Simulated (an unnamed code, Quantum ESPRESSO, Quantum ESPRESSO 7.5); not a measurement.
# Charging Mo2NO2 MXene, 1 layer

Aim: potential against charge for Mo2NO2 MXene, 1 layer facing a metal electrode, and the capacitance that follows.

Method: plane-wave DFT, PBE, GBRV ultrasoft pseudopotentials (geometry by the unnamed code with PAW datasets; geometry under PBE), in Quantum ESPRESSO 7.5.

### 1. Set-up

The cell holds 5 atoms: 2 O, 2 Mo and 1 N. Its edges and angles: a = 2.953 Å, b = 2.953 Å, c = 20.592 Å, α = 90.0°, β = 90.0°, γ = 120.0°. It derives from Mo2NO2. Vacuum lies along c.

This run has no spin polarisation, although Mo can carry a moment. A spin-polarised state was not tried and may lie lower.

### 2. Relaxation with the unnamed code

The geometry comes first, from a plane-wave PAW code, so that the later runs on this slab share one structure.

File input.yaml:

```yaml
crystal:
  lattice:
    - [2.953236, 0.0, 0.0]
    - [-1.476618, 2.5575773994, 0.0]
    - [0.0, 0.0, 20.5923190107]
  atoms:
    - { symbol: O, position: [0.3333333333, 0.6666666667, 0.38849437] }
    - { symbol: Mo, position: [0.6666666667, 0.3333333333, 0.4434124809] }
    - { symbol: "N", position: [0.0, 0.0, 0.5] }
    - { symbol: Mo, position: [0.3333333333, 0.6666666667, 0.5565875191] }
    - { symbol: O, position: [0.6666666667, 0.3333333333, 0.61150563] }
kpoints:
  mp_grid: { grid: [12, 12, 1] }
hamiltonian:
  xc: pbe
scf:
  occupations: { method: fermi_dirac, width: 0.05 }
  convergence: { dr2_threshold: 1.0e-08 }
efield:
  axis: 3
  dipole_correction: true
  ramp_position: 0.97
  ramp_width: 0.04
relax:
  f_tol: 0.01
  cell: { fix: [c, alpha, beta] }
output:
  write_potential: true
  write_density: true
  volumetric_format: npy
```

Started as:

```sh
dft run input.yaml --threads 4 --pin off --max-ram 8192MiB --backend cpu --events-out ev --progress --plain --runs-dir out
```

Numbers of over 12 decimals in the logs are rounded to 6 here.

The log of the run:

```text
Warning: relax.cell: scf.convergence.dr2_threshold = 1e-8 eV is looser than the 5e-10 eV advised for a relaxation that steers and ends on the stress (1e-10 eV for each atom of the cell: 5). What an SCF threshold leaves in a stress goes as its square root, and in the free energy as the threshold itself, and one threshold admits the most on a small cell: [figures from the program's tests cut] Set scf.convergence.dr2_threshold to 5e-10 eV or tighter. The threshold is an SCF's pass mark: one that does not reach it within its budget of iterations ends unconverged, or closes short of it on a stop that the run arms, and scf.convergence.dr2_threshold's page says what that costs each kind of run
Engine: dft, aarch64-unknown-linux-gnu
Pseudopotentials: kind: paw
Pseudopotential: O, paw, valence charge 6, recommended cutoff 420 eV (normal), O.paw
Pseudopotential: Mo, paw, valence charge 14, recommended cutoff 420 eV (normal), Mo.paw
Pseudopotential: N, paw, valence charge 5, recommended cutoff 420 eV (normal), N.paw
Functional definition: PBE
  parameter kappa = 0.804
  parameter beta = 0.066725
  exchange = pbe_x(kappa = kappa, mu = beta*pi^2/3)
  correlation = pbe_c(beta = beta)
Crystal: 5 atoms, lattice volume = 155.536 Å³
Basis set: ecut = 420 eV, 3009 PW (Γ), exchange–correlation on 40×40×288 points (8 copies of the dense FFT grid, shifted against one another)
Bands: 28, of which v1, the nominal top of the filled ones, is band 23 counted from 1 (22 counted from 0)
Symmetry: 6 space group operations
k-points: 19 of 144 (time reversal used)
Non-local potential: O, projectors of the file, l = 0: 2, l = 1: 2, l = 2: 1
Non-local potential: Mo, projectors of the file, l = 0: 3, l = 1: 2, l = 2: 2, l = 3: 1
Non-local potential: N, projectors of the file, l = 0: 2, l = 1: 2, l = 2: 1
PAW form: soft (Blöchl's): semilocal exchange-correlation on the pseudo side does not see the compensation charge
PAW one-centre angular grid: O, 110 points (default); XC on 64 Gauss nodes
PAW one-centre angular grid: Mo, 590 points (default); XC on 64 Gauss nodes
PAW one-centre angular grid: N, 110 points (default); XC on 64 Gauss nodes
Initial density: superposition of atomic densities (neutral atoms: chi_scale 0, normalization atom), corrected by the library's trained network
Initial wavefunctions: pseudopotential atomic-orbital guess
Functional: x = pbe(κ = 0.804, μ = 0.219515), c = pbe(β = 0.066725)
SCF iter   1: F=—  HF=-11430.424882 eV  |F-HF|=—  |Δ(HF+E_count)|=         —  Δρ=4.26e-3  dr2=1.45e-2  ethr=1.77e-3  p=-0.000 e·Å  D=-2.53e-4 V/Å  ΔV_dip=0.01 eV  dr2_dipole=1.92e-6  V_vac-E_F(+/−)=5.82/5.81 eV  ⟨swp⟩=11.4  Hψ=3373  notcnv=0
efield: sawtooth ramp at fractional position 0.9700 (set: `efield.ramp_position`, or a place that a band, a saddle search or an elastic batch's reference lends), width 0.0400; the density the first Hamiltonian is built on has a dipole p = -0.000 e·Å; the dipole correction subtracts the counter field D = -2.53e-4 V/Å, which shifts the + side's vacuum level by +0.01 eV against the − side's; the planar-averaged density in the ramp window peaks in size at 3.2e-5 e/Å³
preconditioner: auto → LDOS  [metal: Δε(μ)=0.051 eV  Ē_g=9.651 eV  σ=0.050 eV  W_gap=0.25  n_scr=14 (ndim 8)  ℏωp=16.0 eV  f_vac=0.658  D(μ)=3.79/eV (n_scr^D=12)  β→1.0]
SCF iter   2: F=—  HF=-11430.428151 eV  |F-HF|=—  |Δ(HF+E_count)|=   3.27e-3  Δρ=1.16e-3  dr2=1.20e-3  ethr=3.23e-5  p=0.000 e·Å  D=8.38e-5 V/Å  ΔV_dip=-0.00 eV  dr2_dipole=2.02e-6  V_vac-E_F(+/−)=5.97/5.97 eV  ⟨swp⟩=2.5  Hψ=1325  notcnv=0
SCF iter   3: F=—  HF=-11430.428202 eV  |F-HF|=—  |Δ(HF+E_count)|=   5.06e-5  Δρ=3.55e-4  dr2=1.45e-4  ethr=2.68e-6  p=0.000 e·Å  D=2.67e-5 V/Å  ΔV_dip=-0.00 eV  dr2_dipole=8.47e-9  V_vac-E_F(+/−)=5.95/5.96 eV  ⟨swp⟩=2.5  Hψ=1036  notcnv=0
SCF iter   4: F=—  HF=-11430.428183 eV  |F-HF|=—  |Δ(HF+E_count)|=   1.93e-5  Δρ=7.49e-5  dr2=5.52e-6  ethr=3.22e-7  p=0.000 e·Å  D=2.50e-6 V/Å  ΔV_dip=-0.00 eV  dr2_dipole=1.26e-8  V_vac-E_F(+/−)=5.96/5.96 eV  ⟨swp⟩=3.4  Hψ=1160  notcnv=0
SCF iter   5: F=—  HF=-11430.428147 eV  |F-HF|=—  |Δ(HF+E_count)|=   3.61e-5  Δρ=2.13e-5  dr2=1.22e-6  ethr=1.23e-8  p=0.000 e·Å  D=3.35e-6 V/Å  ΔV_dip=-0.00 eV  dr2_dipole=2.17e-10  V_vac-E_F(+/−)=5.96/5.96 eV  ⟨swp⟩=2.3  Hψ=1000  notcnv=0
SCF iter   6: F=—  HF=-11430.428147 eV  |F-HF|=—  |Δ(HF+E_count)|=   6.79e-7  Δρ=5.94e-6  dr2=3.02e-8  ethr=2.72e-9  p=0.000 e·Å  D=1.38e-6 V/Å  ΔV_dip=-0.00 eV  dr2_dipole=1.21e-10  V_vac-E_F(+/−)=5.96/5.96 eV  ⟨swp⟩=3.6  Hψ=1199  notcnv=0
SCF iter   7: F=-11430.428147 eV  HF=-11430.428147 eV  |F-HF|=1.41e-8  |Δ(HF+E_count)|=   1.56e-7  Δρ=1.30e-6  dr2=1.61e-9  ethr=2.22e-11  p=0.000 e·Å  D=1.27e-6 V/Å  ΔV_dip=-0.00 eV  dr2_dipole=1.71e-11  V_vac-E_F(+/−)=5.96/5.96 eV  ⟨swp⟩=11.8  Hψ=4498  notcnv=0
SCF 1 converged in 7 iterations: F = -11430.428147 eV  dr2 = 1.61e-9
  greatest PAW one-centre occupation: 0.998 electrons in one spin orbital (limit 2), on the Mo atom at site 1 (counted from 0), in its partial waves of l = 0
relax step   1: F+E_penalty+E_count = -11430.42814742 eV  Δ(F+E_penalty+E_count) = +0.000e0 eV  max|allowed force component| = 1.008e0 eV/Å  Δτ_max = 0.0000 Å  P = +6.886 GPa  Ω = 155.536 Å³  fix = [c, alpha, beta]  reactions: c +3.648 GPa  (7 SCF iters, accepted)
Crystal: 5 atoms, lattice volume = 169.130 Å³
Basis set: ecut = 420 eV, 3297 PW (Γ), exchange–correlation on 40×40×288 points (8 copies of the dense FFT grid, shifted against one another)
Initial density: handed on by an earlier stage of this run
Initial wavefunctions: those handed on with the density
iter 1 solved again at ethr=5.81e-4 eV; its pass at ethr=3.10e-3 eV (dr2=2.61e-1 eV) is discarded
SCF iter   1: F=—  HF=-11430.892079 eV  |F-HF|=—  |Δ(HF+E_count)|=         —  Δρ=1.15e-2  dr2=2.62e-1  ethr=5.81e-4  p=0.000 e·Å  D=9.21e-7 V/Å  ΔV_dip=-0.00 eV  dr2_dipole=3.26e-12  V_vac-E_F(+/−)=5.84/5.84 eV  ⟨swp⟩=1.2  Hψ=4099  notcnv=0
efield: sawtooth ramp at fractional position 0.9700 (set: `efield.ramp_position`, or a place that a band, a saddle search or an elastic batch's reference lends), width 0.0400; the density the first Hamiltonian is built on has a dipole p = 0.000 e·Å; the dipole correction subtracts the counter field D = 9.21e-7 V/Å, which shifts the + side's vacuum level by -0.00 eV against the − side's; the planar-averaged density in the ramp window peaks in size at 1.7e-7 e/Å³
[...]
relax step   4: F+E_penalty+E_count = -11431.10711654 eV  Δ(F+E_penalty+E_count) = -1.106e-1 eV  max|allowed force component| = 4.850e-1 eV/Å  Δτ_max = 0.0738 Å  P = -1.208 GPa  Ω = 177.460 Å³  energy of the carried Pulay correction = -2.734e-2 eV  fix = [c, alpha, beta]  reactions: c -1.702 GPa  (8 SCF iters, accepted)
[...]
relax step   5: F+E_penalty+E_count = -11431.11906281 eV  Δ(F+E_penalty+E_count) = -1.195e-2 eV  max|allowed force component| = 2.458e-1 eV/Å  Δτ_max = 0.0294 Å  P = -0.029 GPa  Ω = 177.363 Å³  energy of the carried Pulay correction = -2.723e-2 eV  fix = [c, alpha, beta]  reactions: c +0.172 GPa  (7 SCF iters, accepted)
[...]
relax step   6: F+E_penalty+E_count = -11431.12205136 eV  Δ(F+E_penalty+E_count) = -2.989e-3 eV  max|allowed force component| = 9.790e-3 eV/Å  Δτ_max = 0.0094 Å  P = -0.094 GPa  Ω = 176.812 Å³  energy of the carried Pulay correction = -2.659e-2 eV  fix = [c, alpha, beta]  reactions: c -0.274 GPa  (6 SCF iters, accepted)
[...]
relax step   7: F+E_penalty+E_count = -11431.18283151 eV  Δ(F+E_penalty+E_count) = -6.078e-2 eV  max|allowed force component| = 1.169e-2 eV/Å  Δτ_max = 0.0000 Å  P = +0.389 GPa  Ω = 176.812 Å³  fix = [c, alpha, beta]  reactions: c -0.030 GPa  stress off target by 5.99e-1 GPa on what of the cell is left free  SCF on the basis re-selected at this cell (its energy is not comparable with the rows above)  (6 SCF iters)
[...]
relax step   8: F+E_penalty+E_count = -11431.18373440 eV  Δ(F+E_penalty+E_count) = -9.029e-4 eV  max|allowed force component| = 6.947e-3 eV/Å  Δτ_max = 0.0081 Å  P = +0.016 GPa  Ω = 177.995 Å³  energy of the carried Pulay correction = -1.437e-3 eV  fix = [c, alpha, beta]  reactions: c -0.001 GPa  (6 SCF iters, accepted)
iter 1 solved again at ethr=3.26e-7 eV; its pass at ethr=3.10e-3 eV (dr2=1.47e-4 eV) is discarded
SCF iter   1: F=—  HF=-11431.184857 eV  |F-HF|=—  |Δ(HF+E_count)|=         —  Δρ=4.65e-5  dr2=3.40e-7  ethr=3.26e-7  p=0.000 e·Å  D=4.06e-7 V/Å  ΔV_dip=-0.00 eV  dr2_dipole=6.39e-12  V_vac-E_F(+/−)=6.13/6.13 eV  ⟨swp⟩=4.4  Hψ=5083  notcnv=0
efield: sawtooth ramp at fractional position 0.9700 (set: `efield.ramp_position`, or a place that a band, a saddle search or an elastic batch's reference lends), width 0.0400; the density the first Hamiltonian is built on has a dipole p = 0.000 e·Å; the dipole correction subtracts the counter field D = 4.06e-7 V/Å, which shifts the + side's vacuum level by -0.00 eV against the − side's; the planar-averaged density in the ramp window peaks in size at 1.3e-6 e/Å³
preconditioner: auto → LDOS  [metal: Δε(μ)=0.008 eV  Ē_g=9.185 eV  σ=0.050 eV  W_gap=0.04  n_scr=14 (ndim 8)  ℏωp=15.0 eV  f_vac=0.677  D(μ)=3.21/eV (n_scr^D=10)  β→1.0]
SCF iter   2: F=—  HF=-11431.185179 eV  |F-HF|=—  |Δ(HF+E_count)|=   3.22e-4  Δρ=1.59e-5  dr2=3.42e-7  ethr=7.56e-10  p=0.000 e·Å  D=3.24e-7 V/Å  ΔV_dip=-0.00 eV  dr2_dipole=6.02e-12  V_vac-E_F(+/−)=6.13/6.13 eV  ⟨swp⟩=3.6  Hψ=1364  notcnv=0
SCF iter   3: F=—  HF=-11431.185175 eV  |F-HF|=—  |Δ(HF+E_count)|=   3.96e-6  Δρ=4.15e-6  dr2=2.19e-8  ethr=7.56e-10  p=0.000 e·Å  D=3.64e-7 V/Å  ΔV_dip=-0.00 eV  dr2_dipole=4.69e-13  V_vac-E_F(+/−)=6.13/6.13 eV  ⟨swp⟩=2.1  Hψ=806  notcnv=0
SCF iter   4: F=-11431.185179 eV  HF=-11431.185178 eV  |F-HF|=3.69e-7  |Δ(HF+E_count)|=   3.57e-6  Δρ=6.10e-7  dr2=3.30e-10  ethr=2.22e-11  p=0.000 e·Å  D=3.75e-7 V/Å  ΔV_dip=-0.00 eV  dr2_dipole=7.05e-14  V_vac-E_F(+/−)=6.13/6.13 eV  ⟨swp⟩=14.8  Hψ=4496  notcnv=0
SCF 9 converged in 4 iterations: F = -11431.185179 eV  dr2 = 3.30e-10
relax step   9: F+E_penalty+E_count = -11431.18517862 eV  Δ(F+E_penalty+E_count) = -1.444e-3 eV  max|allowed force component| = 6.976e-3 eV/Å  Δτ_max = 0.0000 Å  P = +0.018 GPa  Ω = 177.995 Å³  fix = [c, alpha, beta]  reactions: c -0.004 GPa  stress off target by 2.93e-2 GPa on what of the cell is left free  SCF on the basis re-selected at this cell (its energy is not comparable with the rows above)  (4 SCF iters)
basis re-selected at this cell: Δ(F+E_penalty+E_count) = -1.444e-3 eV, ΔP = +0.002 GPa vs the last step (what re-selecting the basis moved, of the pressure what is left beyond the Pulay correction that the steps carried, after the strain that the cell walked since its last selection, with what the two solves' SCF thresholds leave and, on support functions, any second-order correction that the steps lacked; it is no m [...]
WARN: The output density's exchange-correlation potential varies sharply where the density is thin. Do not read a vacuum level from v_tot or v_xc, or from such a field of the output density. On a cell that repeats whose density bears no net charge and no dipole along the vacuum's axis use v_es (v_loc + v_h of the components); under efield.dipole_correction with no amplitude use v_es + v_field, which holds any externa [...]
SCF converged after 4 iterations
Free energy (F): -11431.185179 eV
Harris-Foulkes:  -11431.185178 eV  (|F-HF|=3.69e-7)
Internal energy: -11431.159809 eV  (E = F + TS)
E sigma→0 (E₀):  -11431.172494 eV
Entropy (-TS):   -0.025370 eV (-5.074 meV/atom)
Fermi energy:    0.469170 eV
Dipole field:    D = -0.000000 V/Å  (p = -0.000000 e·Å, saw-weighted, corrected)
Work function:   Φ+ = 6.1301 eV   Φ− = 6.1301 eV
Levels:          The Fermi level and band energies are counted from a zero that moves with the ramp; work functions are not
--- Per-component energies (eV) ---
  E_band       = -872.884199
  E_kinetic    = 1363.475643
  E_local      = -44463.101467  (includes V_loc(G=0)·N_el)
  E_nonlocal   = 425.640062
  E_hartree    = 21449.682369
  E_xc         = -574.090255
  E_vxc        = -722.088298  (∫ρ·V_xc dr)
  E_paw        = -6844.406445  (= ΣΔE_a)
  E_vpaw       = -376.178950  (= ΣTr[D̂ρ^β])
  E_aug_tail   = 0.005027  (compensation charges beyond the density's cutoff)
  E_efield     = 0.000000  (sawtooth field / dipole correction)
  E_vefield    = 0.000000  (∫n·V_field dr)
  E_ewald      = 17211.635257
  E_smearing   = -0.025370  (= −TS)
  E_closure    = -0.000000  (closes the sum)
  Σ components = -11431.185179   (vs F -11431.185179, Δ=0.00e0)
--- Forces (eV/Å), atoms counted from 1 ---
  atom   1  O     -0.00000000    -0.00000000    -0.00234777
  atom   2  Mo    -0.00000000    -0.00000000     0.00697594
  atom   3  N      0.00000000     0.00000000     0.00000094
  atom   4  Mo     0.00000000     0.00000000    -0.00697410
  atom   5  O      0.00000000     0.00000000     0.00234506
  max |Σ_I F_I| component: 7.22e-8 eV/Å
--- Stress (GPa, compression-positive) ---
        0.029291       0.000000       0.000000
        0.000000       0.029291       0.000000
        0.000000       0.000000      -0.004194
  P = ⅓ Tr σ = 0.0181 GPa (0.181 kbar)
--- Band table (eV; the first three rows and the last of 19) ---
  k-point 0: bands = [... 19 lower, -2.4430, -1.9672, -1.9672, 0.1882, 1.2339, 1.2339, 2.1030, 3.0488, ... 1 higher]
  k-point 1: bands = [... 19 lower, -2.3072, -1.5127, -1.4419, 0.0221, 1.2911, 1.4534, 2.1280, 2.9386, ... 1 higher]
  k-point 2: bands = [... 19 lower, -2.3203, -1.2560, -0.8430, 0.0818, 1.5273, 1.7063, 2.1860, 2.9147, ... 1 higher]
  k-point 18: bands = [... 19 lower, -3.5141, -0.3292, -0.3292, -0.2120, 2.0230, 2.0230, 2.6458, 4.2505, ... 1 higher]
--- Relaxed structure (7 steps of the walk, 7 accepted, 2 SCFs on fresh bases) ---
  F+E_penalty+E_count = -11431.18517862 eV   max|allowed force component| = 6.976e-3 eV/Å   (the final SCF, on the basis selected at the relaxed cell)
  cell:  # Å, volume = 177.9948 Å³
    - [3.159262, 0, 0]
    - [-1.579631, 2.736001, 0]
    - [0, 0, 20.5923190107]
  atoms:
    - { symbol: O, position: [0.333333, 0.666667, 0.399085] }
    - { symbol: Mo, position: [0.666667, 0.333333, 0.449299] }
    - { symbol: N, position: [0, 0, 0.500000] }
    - { symbol: Mo, position: [0.333333, 0.666667, 0.550701] }
    - { symbol: O, position: [0.666667, 0.333333, 0.600915] }
```

It took 18 s on 4 threads of Arm Neoverse V2, shared host; peak memory 0.49 GiB; 68 s of CPU time.

Step by step:

```csv
step,energy less that of the first step (eV),largest force component (eV/Å),pressure (GPa),volume (Å³)
1,0.0000,1.0075,6.89,155.54
2,-0.4124,1.3087,-0.30,169.13
3,-0.5684,0.7753,-2.90,184.69
4,-0.6790,0.4850,-1.21,177.46
5,-0.6909,0.2458,-0.03,177.36
6,-0.6939,0.0098,-0.09,176.81
7*,-0.7547,0.0117,0.39,176.81
8,-0.7556,0.0069,0.02,177.99
9*,-0.7570,0.0070,0.02,177.99
```

Relaxation steps marked * repeat the geometry before them on a plane-wave basis chosen anew for their cell, so energy and pressure can jump there.

```csv
cell as run,before,after,change
a (Å),2.953,3.159,+7.0 %
b (Å),2.953,3.159,+7.0 %
```

The atoms that moved most (Å, along periodic axes as changes of fractional coordinates times the final cell, across vacuum about the mean position):

```csv
atom,dx,dy,dz,length
O1,0.000,0.000,0.218,0.218
O5,0.000,0.000,-0.218,0.218
Mo4,0.000,0.000,-0.121,0.121
Mo2,0.000,0.000,0.121,0.121
```

Final coordinates:

```xyz
5
Lattice="3.1593 0.0000 0.0000 -1.5796 2.7360 0.0000 0.0000 0.0000 20.5923" Properties=species:S:1:pos:R:3
O     0.0000    1.8240    8.2181
Mo    1.5796    0.9120    9.2521
N     0.0000    0.0000   10.2962
Mo    0.0000    1.8240   11.3402
O     1.5796    0.9120   12.3742
```

Read from the output:

* free energy: -11431.1852 eV
* energy at zero smearing: -11431.1725 eV
* smearing term TS: 0.02537 eV
* Fermi energy: 0.4692 eV
* symmetry operations: 6
* work function of the upper face: 6.130 eV
* work function of the lower face: 6.130 eV
* dipole along the normal: -3.49e-9 e·Å

(Continued in part 2 of 5.)

[Logs are printed without paths, hosts, clocks, repeated set-up lines and the standing remarks that a program may print on its own settings, such as how far it seeks lower states.]

[Hosts, paths, dates, database ids (printed as entryN), source tags and the programs' standing remarks are cut or masked in the printed files.]

[Maps of the electrostatic potential energy from the unnamed code leave out the sawtooth potential of an applied field or a dipole correction, so their vacuum need not be flat; planar profiles and work functions include it.]
